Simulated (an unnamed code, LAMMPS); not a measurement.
# A ladder of settings on glassy 29TiO2-71Al2O3 (mol %) (137 atoms), part 3 of 4

Aim: see how far forces, energy, pressure and gap of glassy 29TiO2-71Al2O3 (mol %) (137 atoms) move when the settings change, and what each change costs. A setting counts as converged where the r.m.s. difference of forces stays under 1 % of the r.m.s. force.

unnamed code; Kohn-Sham DFT, PBE, PAW (set soft_2), plane waves.

The cell: 9 Ti, 44 Al and 84 O. The quench rate of 100 K/ps is many orders above laboratory rates. The starting topology of bonds comes from the classical model. Only the Γ point is sampled in the main run, in a cell whose shortest periodic width is 11 Å.

So far. Step 7 (Functional LDA): Forces differ from the reference by 118 meV/Å r.m.s., 11 % of their size; the pressure by -10 GPa and the gap by -0.054 eV. Step 8 (Support functions low): Forces differ from the reference by 1.1 meV/Å r.m.s., 0.10 % of their size, well within a tolerance of 1 %; the energy by -4.8 meV/atom. It took 3.9 min and 16 cycles; the reference's time can't be set against it, since the two runs asked for unlike analyses.

## Step 9: Cutoff 350 eV

A lower cutoff means fewer plane waves; the question is what that does to the forces. It goes from 420 to 350 eV.

This step: Kohn-Sham DFT, PBE, PAW (set soft_2), plane waves (unnamed code).

Input file input.yaml:

```yaml
crystal:
  lattice:
    - [11.33062, 0.0, 0.0]
    - [0.0, 11.33062, 0.0]
    - [0.0, 0.0, 11.33062]
  atoms:
    [... the 137 atom lines of step 3 ...]
kpoints:
  mp_grid: { grid: [1, 1, 1] }
hamiltonian:
  xc: pbe
scf:
  occupations: { method: fixed }
output:
  forces: true
  stress: true
  populations: true
  dos:
    method: { smearing: { sigma: 0.08 } }
    de: 0.1
    projected: { site_lists: { Al: [Al], O: [O], Ti: [Ti] } }
  eigenvalues: true
basis:
  ecutwfc: "350 eV"
```

Launch:

```
$ dft run input.yaml --threads 8 --pin off --max-ram 15872MiB --backend cpu --events-out ev --progress --plain --runs-dir out
```

Numbers of over 12 decimals in the logs are rounded to 6 here.

The program printed:

```text
Warning: basis.ecutwfc = 350 eV is below the records' recommended 420 eV, and the density's cutoff is lower with it unless basis.ecutrho_ratio is high enough to keep the records' density cutoff: compare with a run at a higher cutoff
[...]
Crystal: 137 atoms, lattice volume = 1454.658 Å³
Basis set: ecut = 350 eV, 21631 PW (Γ), exchange–correlation on 144×144×144 points (8 copies of the dense FFT grid, shifted against one another)
Bands: 509, of which v1, the nominal top of the filled ones, is band 372 counted from 1 (371 counted from 0)
Symmetry: 1 space group operations
[...]
k-points: 1
[...]
SCF iter   1: F=—  HF=-93973.675325 eV  |F-HF|=—  |Δ(HF+E_count)|=         —  Δρ=6.71e-3  dr2=3.01e-1  ethr=1.77e-3  ⟨swp⟩=5.0  Hψ=1790  notcnv=0  defer=133
[...]
SCF iter  11: F=—  HF=-93973.717418 eV  |F-HF|=—  |Δ(HF+E_count)|=   8.17e-8  Δρ=2.68e-6  dr2=1.01e-7  ethr=9.76e-11  ⟨swp⟩=2.0  Hψ=737  notcnv=0  defer=134
SCF iter  12: F=-93973.717418 eV  HF=-93973.717418 eV  |F-HF|=1.91e-8  |Δ(HF+E_count)|=   4.14e-8  Δρ=1.30e-6  dr2=2.33e-8  ethr=1.34e-11  ⟨swp⟩=15.0  Hψ=2898  notcnv=0
SCF 1 converged in 12 iterations: F = -93973.717418 eV  dr2 = 2.33e-8
[...]
SCF converged after 12 iterations
Free energy (F): -93973.717418 eV
[...]
Internal energy: -93973.717418 eV  (E = F + TS)
E sigma→0 (E₀):  -93973.717418 eV
Fermi energy:    6.396889 eV
[...]
Σ components = -93973.717418   (vs F -93973.717418, Δ=0.00e0)
--- Forces (eV/Å), atoms counted from 1 ---
  atom   1  Ti     0.17770176     1.07719767    -0.63770286
  atom   2  Ti    -0.73400396     1.02960647     0.17492763
  atom   3  Ti    -0.13532654    -0.73206399     1.24152489
  atom   4  Ti    -1.32006553    -0.15660416    -1.37275587
[...]
atom 137  O     -0.54166363    -0.37116037     1.02822259
  max |Σ_I F_I| component: 4.50e-4 eV/Å
--- Stress (GPa, compression-positive) ---
        9.285061      -0.967234      -0.523435
       -0.967230      10.809134       1.190456
       -0.523433       1.190456      11.996974
  P = ⅓ Tr σ = 10.6971 GPa (106.971 kbar)
--- Band table (eV) ---
[...]
--- Löwdin populations: 137 sites ---
  site symbol       q [e]
     0     Ti     10.5618
     1     Ti     10.5985
     2     Ti     10.4971
[...]
136      O      6.6607
  spilling = 0.006814 (of n_electrons = 744.000000)
```

The job ended after 29 s (8 threads of Arm Neoverse N1, shared host; peak memory 1.8 GiB).

The program notes that the cutoff lies under the one recommended for these potentials.

Forces differ from the reference by 12 meV/Å r.m.s., 1.1 % of their size, over a tolerance of 1 %; the energy by +55 meV/atom, the pressure by -0.15 GPa and the gap by -0.0052 eV.

## Step 10: Functional BLYP

BLYP pairs Becke exchange with LYP correlation, a common choice for molecules and liquids; it tends to underbind solids.

This step: Kohn-Sham DFT, BLYP, PAW (set soft_2), plane waves (unnamed code).

input.yaml, the sections that differ from step 9:

```yaml
hamiltonian:
  xc: blyp
output:
  forces: true
  stress: true
  populations: true
  dos:
    method: { smearing: { sigma: 0.1 } }
    de: 0.1
    projected: { site_lists: { Al: [Al], O: [O], Ti: [Ti] } }
  eigenvalues: true
# crystal, kpoints, scf: as in step 9
# basis: removed
```

The program printed:

```text
[...]
Crystal: 137 atoms, lattice volume = 1454.658 Å³
Basis set: ecut = 420 eV, 28425 PW (Γ), exchange–correlation on 160×160×160 points (8 copies of the dense FFT grid, shifted against one another)
Bands: 509, of which v1, the nominal top of the filled ones, is band 372 counted from 1 (371 counted from 0)
Symmetry: 1 space group operations
[...]
k-points: 1
[...]
SCF iter   1: F=—  HF=-94361.782077 eV  |F-HF|=—  |Δ(HF+E_count)|=         —  Δρ=1.92e-2  dr2=3.71e0  ethr=1.77e-3  ⟨swp⟩=5.0  Hψ=1790  notcnv=0  defer=134
[...]
SCF iter  11: F=—  HF=-94360.743808 eV  |F-HF|=—  |Δ(HF+E_count)|=   6.84e-8  Δρ=4.86e-6  dr2=3.85e-7  ethr=1.93e-10  ⟨swp⟩=2.0  Hψ=748  notcnv=0  defer=133
SCF iter  12: F=-94360.743808 eV  HF=-94360.743808 eV  |F-HF|=3.71e-8  |Δ(HF+E_count)|=   5.42e-8  Δρ=2.30e-6  dr2=8.39e-8  ethr=1.34e-11  ⟨swp⟩=14.0  Hψ=3249  notcnv=0
SCF 1 converged in 12 iterations: F = -94360.743808 eV  dr2 = 8.39e-8
[...]
SCF converged after 12 iterations
Free energy (F): -94360.743808 eV
[...]
Internal energy: -94360.743808 eV  (E = F + TS)
E sigma→0 (E₀):  -94360.743808 eV
Fermi energy:    6.713310 eV
[...]
Σ components = -94360.743808   (vs F -94360.743808, Δ=0.00e0)
--- Forces (eV/Å), atoms counted from 1 ---
  atom   1  Ti     0.15585054     1.07169477    -0.69899630
  atom   2  Ti    -0.80109552     1.02855640     0.28165043
  atom   3  Ti    -0.16491211    -0.78592676     1.23133473
  atom   4  Ti    -1.34450867    -0.17408756    -1.42102181
[...]
atom 137  O     -0.46403869    -0.40210488     1.21974635
  max |Σ_I F_I| component: 1.11e-4 eV/Å
--- Stress (GPa, compression-positive) ---
       12.412545      -1.036111      -0.524430
       -1.036121      13.918336       1.099474
       -0.524427       1.099473      15.312139
  P = ⅓ Tr σ = 13.8810 GPa (138.810 kbar)
--- Band table (eV) ---
[...]
--- Löwdin populations: 137 sites ---
  site symbol       q [e]
     0     Ti     10.5568
     1     Ti     10.5931
     2     Ti     10.4931
[...]
136      O      6.6693
  spilling = 0.006821 (of n_electrons = 744.000000)
```

The job ended after 37 s (8 threads; peak memory 2.3 GiB).

Forces differ from the reference by 69 meV/Å r.m.s., 6.6 % of their size; the pressure by +3.0 GPa and the gap by -0.053 eV.

## Step 11: Cutoff 500 eV

The basis is enlarged, to see how much basis error the reference still holds. It goes from 420 to 500 eV.

This step: Kohn-Sham DFT, PBE, PAW (set soft_2), plane waves (unnamed code).

input.yaml, the sections that differ from step 10:

```yaml
hamiltonian:
  xc: pbe
output:
  forces: true
  stress: true
  populations: intrinsic
  dos:
    method: { smearing: { sigma: 0.08 } }
    de: 0.1
    projected: { site_lists: { Al: [Al], O: [O], Ti: [Ti] } }
  eigenvalues: true
basis:
  ecutwfc: "500 eV"
# crystal, kpoints, scf: as in step 10
```

The program printed:

```text
[...]
Crystal: 137 atoms, lattice volume = 1454.658 Å³
Basis set: ecut = 500 eV, 37073 PW (Γ), exchange–correlation on 180×180×180 points (8 copies of the dense FFT grid, shifted against one another)
Bands: 509, of which v1, the nominal top of the filled ones, is band 372 counted from 1 (371 counted from 0)
Symmetry: 1 space group operations
[...]
k-points: 1
[...]
SCF iter   1: F=—  HF=-93981.733637 eV  |F-HF|=—  |Δ(HF+E_count)|=         —  Δρ=3.98e-3  dr2=2.33e-1  ethr=1.77e-3  ⟨swp⟩=5.0  Hψ=1800  notcnv=0  defer=134
[...]
SCF iter  10: F=—  HF=-93981.706157 eV  |F-HF|=—  |Δ(HF+E_count)|=   7.79e-7  Δρ=5.10e-6  dr2=4.36e-7  ethr=2.18e-10  ⟨swp⟩=2.0  Hψ=748  notcnv=0  defer=134
SCF iter  11: F=-93981.706157 eV  HF=-93981.706157 eV  |F-HF|=2.18e-8  |Δ(HF+E_count)|=   1.82e-7  Δρ=2.07e-6  dr2=6.66e-8  ethr=1.34e-11  ⟨swp⟩=14.0  Hψ=3277  notcnv=0
SCF 1 converged in 11 iterations: F = -93981.706157 eV  dr2 = 6.66e-8
[...]
SCF converged after 11 iterations
Free energy (F): -93981.706157 eV
[...]
Internal energy: -93981.706157 eV  (E = F + TS)
E sigma→0 (E₀):  -93981.706157 eV
Fermi energy:    6.397012 eV
[...]
Σ components = -93981.706157   (vs F -93981.706157, Δ=0.00e0)
--- Forces (eV/Å), atoms counted from 1 ---
  atom   1  Ti     0.17706460     1.08565329    -0.66902234
  atom   2  Ti    -0.74649613     1.03261546     0.18599712
  atom   3  Ti    -0.12416918    -0.73297671     1.22576836
  atom   4  Ti    -1.32657808    -0.15196966    -1.37813255
[...]
atom 137  O     -0.52949982    -0.35945435     1.04117387
  max |Σ_I F_I| component: 6.10e-5 eV/Å
--- Stress (GPa, compression-positive) ---
        9.474835      -0.981342      -0.519595
       -0.981339      10.960798       1.175080
       -0.519593       1.175080      12.143677
  P = ⅓ Tr σ = 10.8598 GPa (108.598 kbar)
--- Band table (eV) ---
[...]
--- intrinsic populations: 137 sites ---
  site symbol       q [e]
     0     Ti     10.5778
     1     Ti     10.6136
     2     Ti     10.5140
[...]
136      O      6.6996
  spilling = 0.000000 (of n_electrons = 744.000000)
```

Wall time 45 s (8 threads); peak memory 2.9 GiB.

Forces differ from the reference by 0.75 meV/Å r.m.s., 0.071 % of their size, well within a tolerance of 1 %; the energy by -3.2 meV/atom.

## Step 12: Cost against change

Differences are against the plane-wave reference (Kohn-Sham DFT, PBE, PAW (set soft_2), plane waves), whose r.m.s. force component is 1.06 eV/Å. Energies are set beside the reference only for runs with its functional, potentials and electron count. The program adds a Pulay correction for the finite basis to its stress, so pressure follows the cutoff otherwise than in a code without one. Times are for 8 threads of Arm Neoverse N1, shared host. The reference's time includes ELF and grids, which some other runs skip.

| run | Δ force, r.m.s. (meV/Å) | share of r.m.s. force (%) | Δ energy (meV/atom) | Δ pressure (GPa) | Δ gap (eV) | cycles | time | host memory (GiB) |
| --- | --- | --- | --- | --- | --- | --- | --- | --- |
| reference | - | - | - | - | - | 11 | 46 s | 2.2 |
| k-mesh 2×2×2 | 3.87 | 0.367 | -0.679 | 0.0081 | -0.0019 | 11 | 8 min | 12 |
| functional HSE06 | 119 | 11.2 | - | -6.25 | 1.73 | 24 | 11 min | 6.3 |
| r2SCAN+rVV10 (500 eV) | 70.9 | 6.71 | - | -6.34 | 0.363 | 12 | 2.8 min | 5.6 |
| functional LDA | 118 | 11.2 | - | -10.1 | -0.0537 | 12 | 35 s | 2.1 |
| support functions low | 1.11 | 0.105 | -4.80 | -0.0076 | -5.0e-4 | 16 | 3.9 min | 4.8 |
| cutoff 350 eV | 11.9 | 1.12 | 55.1 | -0.154 | -0.0052 | 12 | 29 s | 1.8 |
| functional BLYP | 69.4 | 6.58 | - | 3.03 | -0.053 | 12 | 37 s | 2.3 |
| cutoff 500 eV | 0.746 | 0.0706 | -3.23 | 0.0083 | 1.0e-4 | 11 | 45 s | 2.9 |

## Step 13: What the reference run shows

With the settings judged, the reference run is read for its physics.

Neighbours are counted within 2.49 Å (O-Al), 2.64 Å (O-Ti).

Length of the force by element and coordination:

| element | coordination | atoms | mean length of the force (eV/Å) | spread | least | most |
| --- | --- | --- | --- | --- | --- | --- |
| Al | all | 44 | 1.89 | 0.874 | 0.329 | 4.17 |
| Al | 4 | 24 | 2.05 | 1.03 | 0.329 | 4.17 |
| Al | 5 | 15 | 1.72 | 0.586 | 0.972 | 3.34 |
| Al | 6 | 5 | 1.67 | 0.614 | 0.926 | 2.71 |
| O | all | 84 | 1.54 | 0.677 | 0.409 | 4.42 |
| O | 2 | 13 | 1.44 | 0.466 | 0.765 | 2.29 |
| O | 3 | 61 | 1.57 | 0.747 | 0.409 | 4.42 |
| O | 4 | 10 | 1.42 | 0.358 | 0.641 | 1.94 |
| Ti | all | 9 | 1.76 | 0.578 | 1.11 | 3.05 |
| Ti | 4 | 1 | 1.29 | 0 | 1.29 | 1.29 |
| Ti | 5 | 4 | 1.46 | 0.303 | 1.11 | 1.92 |
| Ti | 6 | 4 | 2.19 | 0.576 | 1.43 | 3.05 |

Löwdin charges by element and coordination (they lack the spilled electrons, 0.038 e an atom on average):

| element | coordination | atoms | mean charge (e) | spread | least | most |
| --- | --- | --- | --- | --- | --- | --- |
| Al | all | 44 | 1.33 | 0.0375 | 1.26 | 1.41 |
| Al | 4 | 24 | 1.35 | 0.0281 | 1.30 | 1.41 |
| Al | 5 | 15 | 1.30 | 0.0216 | 1.26 | 1.34 |
| Al | 6 | 5 | 1.29 | 0.0203 | 1.26 | 1.32 |
| O | all | 84 | -0.787 | 0.076 | -0.887 | -0.509 |
| O | 2 | 13 | -0.731 | 0.111 | -0.887 | -0.509 |
| O | 3 | 61 | -0.798 | 0.0633 | -0.868 | -0.657 |
| O | 4 | 10 | -0.789 | 0.0562 | -0.843 | -0.658 |
| Ti | all | 9 | 1.43 | 0.0324 | 1.39 | 1.50 |
| Ti | 4 | 1 | 1.40 | 0 | 1.40 | 1.40 |
| Ti | 5 | 4 | 1.43 | 0.0139 | 1.42 | 1.45 |
| Ti | 6 | 4 | 1.44 | 0.0425 | 1.39 | 1.50 |

Density of states as counts of states in windows of 1 eV (from the Fermi level), total and the larger projections:

| from (eV) | to (eV) | total | O p | Ti d | Al p |
| --- | --- | --- | --- | --- | --- |
| -14 | -8 | 0.0 | 0.0 | 0.0 | 0.0 |
| -8 | -7 | 5.2 | 3.9 | 0.1 | 0.4 |
| -7 | -6 | 44.2 | 33.1 | 1.1 | 3.0 |
| -6 | -5 | 56.5 | 43.1 | 2.2 | 5.9 |
| -5 | -4 | 79.7 | 63.2 | 4.7 | 7.6 |
| -4 | -3 | 92.2 | 78.1 | 4.7 | 5.7 |
| -3 | -2 | 90.6 | 81.0 | 3.3 | 3.3 |
| -2 | -1 | 81.5 | 75.9 | 1.6 | 1.9 |
| -1 | 0 | 52.8 | 50.0 | 0.8 | 0.9 |
| 0 | 1 | 1.2 | 1.2 | 0.0 | 0.0 |
| 1 | 2 | 0.0 | 0.0 | 0.0 | 0.0 |
| 2 | 3 | 18.6 | 2.6 | 15.0 | 0.4 |
| 3 | 4 | 31.2 | 4.7 | 22.8 | 1.0 |
| 4 | 5 | 19.9 | 3.5 | 12.9 | 0.9 |

The curve was stored every 0.10 eV, coarse against its broadening of 0.08 eV, so these counts are rough.

With fixed occupations the program's Fermi level is the highest filled level; weight inside the gap is the broadening of levels at its edges.

Between -26 and -14 eV lie 168 more states.

The stored curve holds about 672 of the 744 electrons; the rest, give or take the few that broadening carries across the Fermi level, lie in deeper levels below its range.

The levels nearest the highest filled one (over half full), pooled over k-points and spins:

| level less the highest filled one (eV) | occupation |
| --- | --- |
| -0.276 | 2 |
| -0.266 | 2 |
| -0.209 | 2 |
| -0.183 | 2 |
| -0.0467 | 2 |
| 0 | 2 |
| 2.22 | 0 |
| 2.66 | 0 |
| 2.72 | 0 |
| 2.75 | 0 |
| 2.80 | 0 |
| 2.86 | 0 |

Electrostatic potential energy in the bc plane at fractional x = 0.031, with atoms of Ti and Al and O within 0.2 Å of it. With pseudopotentials it is smooth inside the atoms' cores, unlike the true potential.

Ten even steps from '0' (-31 eV) to '9' (13 eV), each cell a mean:
```
69999988899999975798888999998200
99999999999999964674336899999767
99999999888899998730002789888889
99999998655679999730002789887789
99999997555468999863235899888766
49999987554568999412688999998300
48998323766788997100499999999300
77786001788889887413799999999865
76788535899998755557899999999998
77789988888866656755899999999998
88899875556645655646899999999999
99999755765678875567899999999999
99999855664789988888899999999999
99999876556899999888889999999999
99999985578999999988888999999998
48988830049999999988788999999832
17777730058999999984016999999600
58766786688889999982004999999843
99877888887889999997447899999999
99998888887679999999876789999999
99997777774138999998866789999999
99987655566359999999876789999999
89998755568999999999852599999877
79999866678999999999965799999301
```
Columns run along b (11.3 Å; values clipped at the 3rd and 97th percentile), rows up along c (11.3 Å). Atoms in or near the plane, at fractional coordinates: Ti at (0.63, 0.86), Al at (0.53, 0.58), Al at (0.26, 0.49), O at (0.64, 0.27), O at (0.24, 0.33), O at (0.97, 0.31), O at (0.96, 0.74), O at (0.58, 0.72), O at (0.19, 0.68).

ELF in the bc plane at fractional x = 0.031, with atoms of Ti and Al and O within 0.2 Å of it. It is the smooth field of the valence electrons, not physical close to the nuclei.

Ten even steps from '0' (0.00) to '9' (0.83), each cell a mean:
```
96200135531003799951135420059978
74100356642004899943541000026899
21000356631001588536465000001123
21000012211220122136365000000122
85100121001331002444442000002689
97115788500221027988730000038977
95138999951110048957972000048977
51039868951111138999962000026898
11016999721466412477530000001231
11101466315899930001100000000001
55310111017999940012210000000013
55311210004888620134420023210013
22101210001343200123310256630001
10000135542000000011100368741011
64101589995100000011221145411467
98413897797201210137875101003898
89614997897201210279889510016985
98511578873100000289679720015999
53112112223442000279999620001467
00246531148997300024543100000001
01478873279999610001234420000000
11379982179998410003799962001233
62147851047863112103899983015898
95112211112210367511699972038989
```
Columns run along b (11.3 Å), rows up along c (11.3 Å). Atoms in or near the plane, at fractional coordinates: Ti at (0.63, 0.86), Al at (0.53, 0.58), Al at (0.26, 0.49), O at (0.64, 0.27), O at (0.24, 0.33), O at (0.97, 0.31), O at (0.96, 0.74), O at (0.58, 0.72), O at (0.19, 0.68).

Mean Löwdin charges: Al +1.33, O -0.79, Ti +1.43 e (they miss 0.71 % of the electrons, so they add up to more than the cell's charge). The largest share in the top eV of filled states is O p (96 % of the projected weight), and in the lowest eV of empty states Ti d (81 % of the projected weight).

[end of part 3 of 4]

[Logs are printed without paths, hosts, clocks, repeated set-up lines and the standing remarks that a program may print on its own settings, such as how far it seeks lower states.]

[Hosts, paths, dates, database ids (printed as entryN), source tags and the programs' standing remarks are cut or masked in the printed files.]
